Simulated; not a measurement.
# PtSe2/PtSe2 (commensurate twisted bilayer): band gap by G0W0 on PBE, part 2 of 2

Aim: the quasiparticle gap of PtSe2/PtSe2 (commensurate twisted bilayer), starting from PBE.

PBE, then G0W0 on it, plane waves, PAW. Known limits of the many-body steps: not at the basis limit; coarse mesh for a sheet; no spin polarisation; d states lean on the start; no spin-orbit coupling.

So far. Step 3 (The PBE band structure): In a supercell the zone is folded, so edges from different points of the primitive zone can meet at one k.

## Step 4: The quasiparticle correction

G0W0 replaces the xc potential by the self-energy, built once from these orbitals. Only a window of levels is corrected, while the sums run over the empty bands that the input names. This step takes PAW set soft_1 files.

This step: G0W0 on PBE, plane waves, PAW; PAW set soft_1.

input.yaml reads:

```yaml
crystal:
  lattice:
    - [9.8951099034, 0.0, 0.0]
    - [-4.9475549517, 8.5694165496, 0.0]
    - [0.0, 0.0, 39.7]
  atoms:
    - { symbol: Pt, position: [0.380656822, 0.4755950478, 0.429612813] }
    - { symbol: Pt, position: [0.5244049522, 0.9050617742, 0.429612813] }
    - { symbol: Pt, position: [0.6666666667, 0.3333333333, 0.4288249824] }
    - { symbol: Pt, position: [0.8083103978, 0.7627422374, 0.4288508694] }
    - { symbol: Pt, position: [0.9544318397, 0.1916896022, 0.4288508694] }
    - { symbol: Pt, position: [0.0949382258, 0.619343178, 0.429612813] }
    - { symbol: Pt, position: [0.2372577626, 0.0455681603, 0.4288508694] }
    - { symbol: Se, position: [0.5711762349, 0.7141598695, 0.4624183261] }
    - { symbol: Se, position: [0.7189287298, 0.1456607157, 0.4613523405] }
    - { symbol: Se, position: [0.8543392843, 0.5732680141, 0.4613523405] }
    - { symbol: Se, position: [0.0, 0.0, 0.4619622182] }
    - { symbol: Se, position: [0.1429836347, 0.4288237651, 0.4624183261] }
    - { symbol: Se, position: [0.2858401305, 0.8570163653, 0.4624183261] }
    - { symbol: Se, position: [0.4267319859, 0.2810712702, 0.4613523405] }
    - { symbol: Se, position: [0.6175530008, 0.5239658452, 0.3961585411] }
    - { symbol: Se, position: [0.7618999003, 0.9545603029, 0.3959478065] }
    - { symbol: Se, position: [0.9064128444, 0.3824469992, 0.3961585411] }
    - { symbol: Se, position: [0.0454396971, 0.8073395975, 0.3959478065] }
    - { symbol: Se, position: [0.1926604025, 0.2381000997, 0.3959478065] }
    - { symbol: Se, position: [0.3333333333, 0.6666666667, 0.3970795916] }
    - { symbol: Se, position: [0.4760341548, 0.0935871556, 0.3961585411] }
    - { symbol: Pt, position: [0.8089283812, 0.0473234887, 0.570387187] }
    - { symbol: Pt, position: [0.0960755708, 0.4749770644, 0.5711491306] }
    - { symbol: Pt, position: [0.3789014937, 0.9039244292, 0.5711491306] }
    - { symbol: Pt, position: [0.6666666667, 0.3333333333, 0.5711750176] }
    - { symbol: Pt, position: [0.9526765113, 0.7616048925, 0.570387187] }
    - { symbol: Pt, position: [0.2383951075, 0.1910716188, 0.570387187] }
    - { symbol: Pt, position: [0.5250229356, 0.6210985063, 0.5711491306] }
    - { symbol: Se, position: [0.571433433, 0.8593270692, 0.6040521935] }
    - { symbol: Se, position: [0.8572991785, 0.2842196675, 0.6038414589] }
    - { symbol: Se, position: [0.1406729308, 0.7121063638, 0.6040521935] }
    - { symbol: Se, position: [0.426920489, 0.1427008215, 0.6038414589] }
    - { symbol: Se, position: [0.7157803325, 0.573079511, 0.6038414589] }
    - { symbol: Se, position: [0.0, 0.0, 0.6029204084] }
    - { symbol: Se, position: [0.2878936362, 0.428566567, 0.6040521935] }
    - { symbol: Se, position: [0.6144046035, 0.0933986525, 0.5386476595] }
    - { symbol: Se, position: [0.9066013475, 0.521005951, 0.5386476595] }
    - { symbol: Se, position: [0.1903496987, 0.9525067971, 0.5375816739] }
    - { symbol: Se, position: [0.478994049, 0.3855953965, 0.5386476595] }
    - { symbol: Se, position: [0.7621570985, 0.8096503013, 0.5375816739] }
    - { symbol: Se, position: [0.0474932029, 0.2378429015, 0.5375816739] }
    - { symbol: Se, position: [0.3333333333, 0.6666666667, 0.5380377818] }
  periodic: [true, true, false]
kpoints:
  mp_grid: { grid: [3, 3, 1] }
hamiltonian:
  xc: pbe
  pseudopotentials: { kind: paw, paw: { folder: soft_1 } }
scf:
  occupations: { method: fixed }
  convergence: { dr2_threshold: 1.0e-10 }
gw:
  n_empty_bands: 1933
  ecut_chi: 52.0
  qp_bands: [v4, c4]
  qp_kpoints: band_edges
  screening: { model: contour_deformation }
```

Launch:

```sh
> dft run input.yaml --threads 32 --pin off --max-ram 82944MiB --backend cuda --events-out ev --progress --plain --runs-dir out --devices 1 --max-vram 78GiB
```

Numbers of over 12 decimals in the logs are rounded to 6 here.

Output:

```text
GPUs: using 1 of 1 available (devices: 1).
[...]
Crystal: 42 atoms, lattice volume = 3366.374 Å³
Basis set: ecut = 420 eV, 65941 PW (Γ)
Bands: 420, of which v1, the nominal top of the filled ones, is band 350 counted from 1 (349 counted from 0)
Symmetry: 6 space group operations
[...]
k-points: 3 of 9 (time reversal used)
[...]
SCF iter   1: F=—  HF=-328507.631748 eV  |F-HF|=—  |Δ(HF+E_count)|=         —  Δρ=4.09e-2  dr2=6.22e1  ethr=3.10e-3  ⟨swp⟩=6.0  Hψ=4409  notcnv=0  defer=194
[...]
SCF iter   6: F=—  HF=-328496.505062 eV  |F-HF|=—  |Δ(HF+E_count)|=   6.71e-3  Δρ=2.92e-4  dr2=4.79e-3  ethr=6.75e-6  ⟨swp⟩=4.0  Hψ=2054  notcnv=0  defer=202
[...]
SCF iter  17: F=—  HF=-328496.506209 eV  |F-HF|=—  |Δ(HF+E_count)|=  3.49e-10  Δρ=1.28e-7  dr2=3.88e-9  ethr=1.00e-12  ⟨swp⟩=3.0  Hψ=1588  notcnv=0  defer=201  recentre
[...]
SCF iter  19: F=-328496.506209 eV  HF=-328496.506209 eV  |F-HF|=1.51e-9  |Δ(HF+E_count)|=   1.86e-9  Δρ=1.95e-8  dr2=1.31e-11  ethr=1.00e-12  ⟨swp⟩=28.0  Hψ=8792  notcnv=0
SCF 1 converged in 19 iterations: F = -328496.506209 eV  dr2 = 1.31e-11
[...]
the band table was solved once the SCF had ended and its energy, with any forces and stress, was formed, with the checks that follow a solve (6583 applications of the Hamiltonian). They found nothing against the state; the energy, forces and stress were not computed again (output.eigenvalues in the input reference)
[...]
G₀W₀ screening: q 1/3
[... further progress lines ...]
[...]
SCF converged after 19 iterations
Free energy (F): -328496.506209 eV
[...]
Internal energy: -328496.506209 eV  (E = F + TS)
E sigma→0 (E₀):  -328496.506209 eV
Fermi energy:    -5.093085 eV
[...]
° read free of the cell's end (the report's vacuum.weakly_bound_levels)
  °? not known for the slab's own: over its row's bound_up_to_ev there, or no deeper under its free states than its continued_xc_part_ev in size
--- G₀W₀: contour deformation, 7 samples at zero and on the imaginary axis and 1 off it, 9 q-points, 1933 empty bands' worth ---
  eigenvalues of the whole cell's RPA ε∞ on this k-mesh (on a slab, of 1 + 4πα/V) = 1.2494, 6.3516, 6.3516; static W/v taken at q = 0 is 0.333206
  bands read: the sum over 2283 bands ends inside a degenerate multiplet in 1 slot, whose members it reads at an even weight; the widest, k=2: bands 2283 to 2284 (counted from 1) at 1/2 each
  gw.qp_kpoints: band_edges: 3 of 3 stored k-points solved, in 1 pass; an edge of the gap read off the rows below is read off those points alone
    ik  band        ε_KS         Σx   Σc(E_QP)       V_xc       Z   E_QP_lin       E_QP  E_QP is
     0   347     -5.7730   -17.7872     1.6610   -16.1609  0.7129    -5.7383    -5.7383  root
     0   348     -5.7356   -18.0350     1.6809   -16.3966  0.7137    -5.6932    -5.6931  root
     0   349     -5.7356   -18.0350     1.6809   -16.3966  0.7137    -5.6932    -5.6931  root
     0   350     -5.4564   -16.7989     1.3694   -15.4621  0.7103    -5.4239    -5.4238  root
     0   351     -4.2215   -16.1146    -2.3619   -19.1020  0.7188    -3.5710    -3.5960  root
     0   352     -4.2086   -15.8341    -2.3767   -18.8256  0.7196    -3.5704    -3.5938  root
     0   353     -4.2086   -15.8341    -2.3767   -18.8256  0.7196    -3.5704    -3.5938  root
     0   354     -4.1809   -16.2323    -2.3895   -19.2579  0.7182    -3.5174    -3.5449  root
     1   347     -5.7738   -19.4875     2.0145   -17.5138  0.7119    -5.7331    -5.7330  root
     1   348     -5.7476   -19.6531     2.0555   -17.6320  0.7107    -5.7132    -5.7132  root
     1   349     -5.4330   -19.1968     1.7160   -17.5569  0.7152    -5.3571    -5.3569  root
     1   350     -5.0931   -18.5081     1.4834   -17.1148  0.7177    -5.0033    -5.0030  root
     1   351     -4.3504   -16.2825    -2.2565   -19.1688  0.7236    -3.6919    -3.7205  root
     1   352     -4.2348   -16.1495    -2.3723   -19.1513  0.7191    -3.5795    -3.6054  root
     1   353     -4.2262   -16.3013    -2.3711   -19.3084  0.7191    -3.5628    -3.5902  root
     1   354     -4.1966   -16.2143    -2.3955   -19.2456  0.7186    -3.5331    -3.5608  root
     2   347     -5.9193   -19.5934     2.2299   -17.3592  0.7061    -5.9235    -5.9235  root
     2   348     -5.3999   -19.0097     1.6311   -17.4615  0.7155    -5.3171    -5.3169  root
     2   349     -5.3999   -19.0097     1.6311   -17.4615  0.7155    -5.3171    -5.3169  root
     2   350     -5.3221   -18.8428     1.5127   -17.4248  0.7161    -5.2277    -5.2274  root
     2   351     -4.4452   -16.4031    -2.1386   -19.1594  0.7266    -3.8031    -3.8275  root
     2   352     -4.4244   -16.3991    -2.1679   -19.1887  0.7261    -3.7770    -3.8027  root
     2   353     -4.4244   -16.3991    -2.1679   -19.1887  0.7261    -3.7770    -3.8027  root
     2   354     -4.0043   -16.2205    -2.6453   -19.5314  0.7116    -3.3090    -3.3388  root
```

Run time: 2.8 min. Hardware: 1 × NVIDIA GB200 (shared by 2 runs) with 32 threads of Arm Neoverse V2, shared host; peak memory 20 GiB; 5.6 min of CPU time.

Numbers from this step:

| Property | Result |
| --- | --- |
| bands summed | 2283 |
| plane waves in the screening matrix | 2825 |
| q-points in the mesh | 9 |
| G0W0 gap on the mesh | 1.176 eV |
| k of the valence top | 0, 0.3333, 0 |
| k of the conduction bottom | 0.3333, 0.3333, 0 |
| starting gap on the mesh | 0.6479 eV |
| Z at the valence top | 0.7177 |
| Z at the conduction bottom | 0.7266 |
| least direct G0W0 gap on the computed points | 1.282 eV |

The gap on the mesh goes from 0.65 eV to 1.18 eV, a correction of +0.53 eV. Between the two edge states, bare exchange in place of the xc potential would open the gap by 4.15 eV, and correlation takes back 3.62 eV. The start differs from the 0.61 eV found before because this mesh misses an edge.

Limits: finite bands, cutoff and mesh; coarse mesh for a sheet; no spin polarisation; d states lean on the start; no spin-orbit coupling. v1 is the top filled band, c1 the lowest empty one. The levels before and after the correction (eV, zero at the valence-band top of each column):

|  | conduction bottom | valence top |
| --- | --- | --- |
| Kohn-Sham | 0.65 | 0.00 |
| G0W0 | 1.18 | 0.00 |

|  | level | occupation | energy (eV) |
| --- | --- | --- | --- |
| Kohn-Sham | (0 0.333 0) v3 | 2 | -0.655 |
| Kohn-Sham | (0 0.333 0) v2 | 2 | -0.340 |
| Kohn-Sham | (0 0.333 0) v1 | 2 | 0.000 |
| Kohn-Sham | (0 0.333 0) c1 | 0 | 0.743 |
| Kohn-Sham | (0 0.333 0) c2 | 0 | 0.858 |
| Kohn-Sham | (0 0.333 0) c3 | 0 | 0.867 |
| Kohn-Sham | (0.333 0.333 0) v3-v2 | 2 | -0.307 |
| Kohn-Sham | (0.333 0.333 0) v1 | 2 | -0.229 |
| Kohn-Sham | (0.333 0.333 0) c1 | 0 | 0.648 |
| Kohn-Sham | (0.333 0.333 0) c2-c3 | 0 | 0.669 |
| G0W0 | (0 0.333 0) v3 | 2 | -0.710 |
| G0W0 | (0 0.333 0) v2 | 2 | -0.354 |
| G0W0 | (0 0.333 0) v1 | 2 | 0.000 |
| G0W0 | (0 0.333 0) c1 | 0 | 1.282 |
| G0W0 | (0 0.333 0) c2 | 0 | 1.398 |
| G0W0 | (0 0.333 0) c3 | 0 | 1.413 |
| G0W0 | (0.333 0.333 0) v3-v2 | 2 | -0.314 |
| G0W0 | (0.333 0.333 0) v1 | 2 | -0.224 |
| G0W0 | (0.333 0.333 0) c1 | 0 | 1.176 |
| G0W0 | (0.333 0.333 0) c2-c3 | 0 | 1.200 |

The parts of the quasiparticle energy at the two band edges (eV; QP = start + Σx + Σc − Vxc):

| run | edge | start | Σx | Σc | Vxc | Z | QP |
| --- | --- | --- | --- | --- | --- | --- | --- |
| G0W0 | valence top | -5.09 | -18.51 | 1.48 | -17.11 | 0.72 | -5.00 |
| G0W0 | conduction bottom | -4.45 | -16.40 | -2.14 | -19.16 | 0.73 | -3.83 |

The mesh misses an edge: the PBE gap is 0.65 eV on it and 0.61 eV over path and its own mesh together. Taking the shift of +0.53 eV as rigid gives 1.14 eV for the zone.

## Step 5: Spin-orbit coupling

Spin-orbit coupling can split or shift the edges; a non-collinear run measures by how much.

This step: DFT, PBE with spin-orbit coupling, plane waves, PAW; PAW set soft_1.

input.yaml, as its differences from that of step 4:

```diff
@@ -51,13 +51,23 @@
   mp_grid: { grid: [3, 3, 1] }
+  band_path:
+    path:
+      - [0.0, 0.0, 0.0]
+      - [0.5, 0.0, 0.0]
+      - [0.3333333333, 0.3333333333, 0.0]
+      - [0.35, 0.0, 0.0]
+      - [0.3833333333, 0.2333333333, 0.0]
+      - [0.2333333333, 0.2333333333, 0.0]
+    npoints: 1
 hamiltonian:
   xc: pbe
-  pseudopotentials: { kind: paw, paw: { folder: soft_1 } }
+  pseudopotentials: { kind: paw_fr, paw: { folder: soft_1 } }
 scf:
-  occupations: { method: fixed }
-  convergence: { dr2_threshold: 1.0e-10 }
-gw:
-  n_empty_bands: 1933
-  ecut_chi: 52.0
-  qp_bands: [v4, c4]
-  qp_kpoints: band_edges
-  screening: { model: contour_deformation }
+  occupations: { method: fermi_dirac, width: 0.02 }
+  n_extra_bands: 36
+magnetization:
+  noncollinear: true
+  spin_orbit: true
+output:
+  eigenvalues: true
+  forces: true
+  stress: true
```

Output:

```text
[...]
GPUs: using 1 of 1 available (devices: 1).
[...]
non-collinear run that drives no moment, with spin-orbit: no starting moment large enough to seed its density (crystal.atoms[].spin), no starting occupations that ask for one, no magnetisation constraint and no magnetic field, so the semilocal B_xc is pinned to zero
[...]
Crystal: 42 atoms, lattice volume = 3366.374 Å³
Basis set: ecut = 420 eV, 65941 PW (Γ), exchange–correlation on 144×144×540 points (8 copies of the dense FFT grid, shifted against one another)
Bands: 736, of which v1, the nominal top of the filled ones, is band 700 counted from 1 (699 counted from 0)
Symmetry: 6 space group operations + 6 with time reversal
[...]
k-points: 3 of 9 (time reversal used)
Projection manifold: j_resolved (fully-relativistic pseudo-atomic orbitals)
[...]
SCF iter   1: F=—  HF=-328999.111753 eV  |F-HF|=—  |Δ(HF+E_count)|=         —  Δρ=4.24e-2  dr2=7.03e1  dr2_m=0.00e0 (ungated)  ethr=3.10e-3  |M|=0.00e0 ∫|m|=0.00e0 μB  |m|>n=0.0e0 m-floor=0.0e0 τ_xc=0.0e0  β_m=0.30  ⟨swp⟩=9.7  Hψ=12834  notcnv=0
[...]
spin=Noncollinear: Resta preconditioning applied to the charge; magnetization (m_x, m_y, m_z) channels mix plain (no charge-response kernel on spin).
SCF iter   2: F=—  HF=-328986.900225 eV  |F-HF|=—  |Δ(HF+E_count)|=    1.22e1  Δρ=1.55e-2  dr2=3.42e0  dr2_m=0.00e0 (ungated)  ethr=3.10e-3  |M|=0.00e0 ∫|m|=0.00e0 μB  |m|>n=0.0e0 m-floor=0.0e0 τ_xc=0.0e0  β_m=0.32  ⟨swp⟩=3.3  Hψ=4460  notcnv=0  defer=54
[...]
SCF iter   6: F=—  HF=-328986.311714 eV  |F-HF|=—  |Δ(HF+E_count)|=   2.23e-3  Δρ=3.28e-4  dr2=1.08e-2  dr2_m=0.00e0 (ungated)  ethr=1.37e-6  |M|=0.00e0 ∫|m|=0.00e0 μB  |m|>n=0.0e0 m-floor=0.0e0 τ_xc=0.0e0  β_m=0.62  ⟨swp⟩=3.0  Hψ=4604  notcnv=0  defer=54
[...]
SCF 1 converged in 13 iterations: F = -328986.315518 eV  dr2 = 2.83e-8
[...]
SCF converged after 13 iterations
[...]
```

Run time: 23 s. Hardware: 1 × NVIDIA GB200 (shared by 2 runs) with 32 threads; peak memory 12 GiB; 71 s of CPU time.

This step gave:

```
gap                             : 0.5707 eV
valence top at                  : k = (0.350, 0.000, 0.000)
conduction bottom at            : k = (0.383, 0.233, 0.000)
least direct gap                : 0.6703 eV
cell height                     : 39.70 Å
thickness between outer atoms   : 8.262 Å
ionisation potential (top face) : 5.028 eV
electron affinity (top face)    : 4.457 eV
```

The gap stands −0.04 eV against PBE.

With spin-orbit coupling the PBE gap goes from 0.609 eV to 0.571 eV, a change of −0.038 eV, read at the same corners and edge points and on the mesh. Added to the G0W0 gap, 1.137 eV (1.176 eV on the mesh, less 0.039 eV for edges off it), it gives 1.098 eV.

## Step 6: Results

```
PBE gap                              : 0.61 eV, in a supercell, where edges may be folded
G0W0 gap on the mesh                 : 1.18 eV, from k = (0.000, 0.333, 0.000) to k = (0.333, 0.333, 0.000)
G0W0 gap over the zone (rigid shift) : 1.14 eV
with the spin-orbit change           : 1.10 eV
GW settings                          : 3×3×1 mesh, 1933 empty bands, screening to 52 eV, PAW set soft_1 files
known limits                         : not at the basis limit; coarse mesh for a sheet; no spin polarisation; d states lean on the start
```

**Reading.** G0W0 changes the gap by +0.53 eV, from 0.65 eV to 1.18 eV on the mesh: the valence edge shifts by +0.09 eV and the conduction edge by +0.62 eV on the run's own scale; in a sheet such absolute shifts are far from their band limit. Z is 0.72 and 0.73 at the edges, as usual for well-defined quasiparticles. The GW step took 2.8 min, about 13 times the 13 s of the PBE step. Bands and cutoff are finite, so the gap is not at the basis limit. The miss can reach some tenths of an eV and take either sign; the mesh is an error of its own. The mesh in the plane is coarse for a sheet; gap and any exciton binding can still move on denser ones. The runs have no spin polarisation. For a closed low-spin shell that is the natural state; where a d or f shell is open it is a constraint, and the gap is then not the crystal's own. With d states at the gap, one-shot GW leans hard on its start.

[Paths, hosts, dates, memory and timing lines, banners, echoed tables and standing remarks are left out of the program output.]

[Logs are printed without paths, hosts, clocks, repeated set-up lines and the standing remarks that a program may print on its own settings, such as how far it seeks lower states.]

[Runs of the session that timed out or met a known fault of the program may be left out.]

[Cells called generated may have been cut or substituted from an entry of the Crystallography Open Database or the Materials Project.]

[Hosts, paths, dates, database ids (printed as entryN), source tags and the programs' standing remarks are cut or masked in the printed files.]
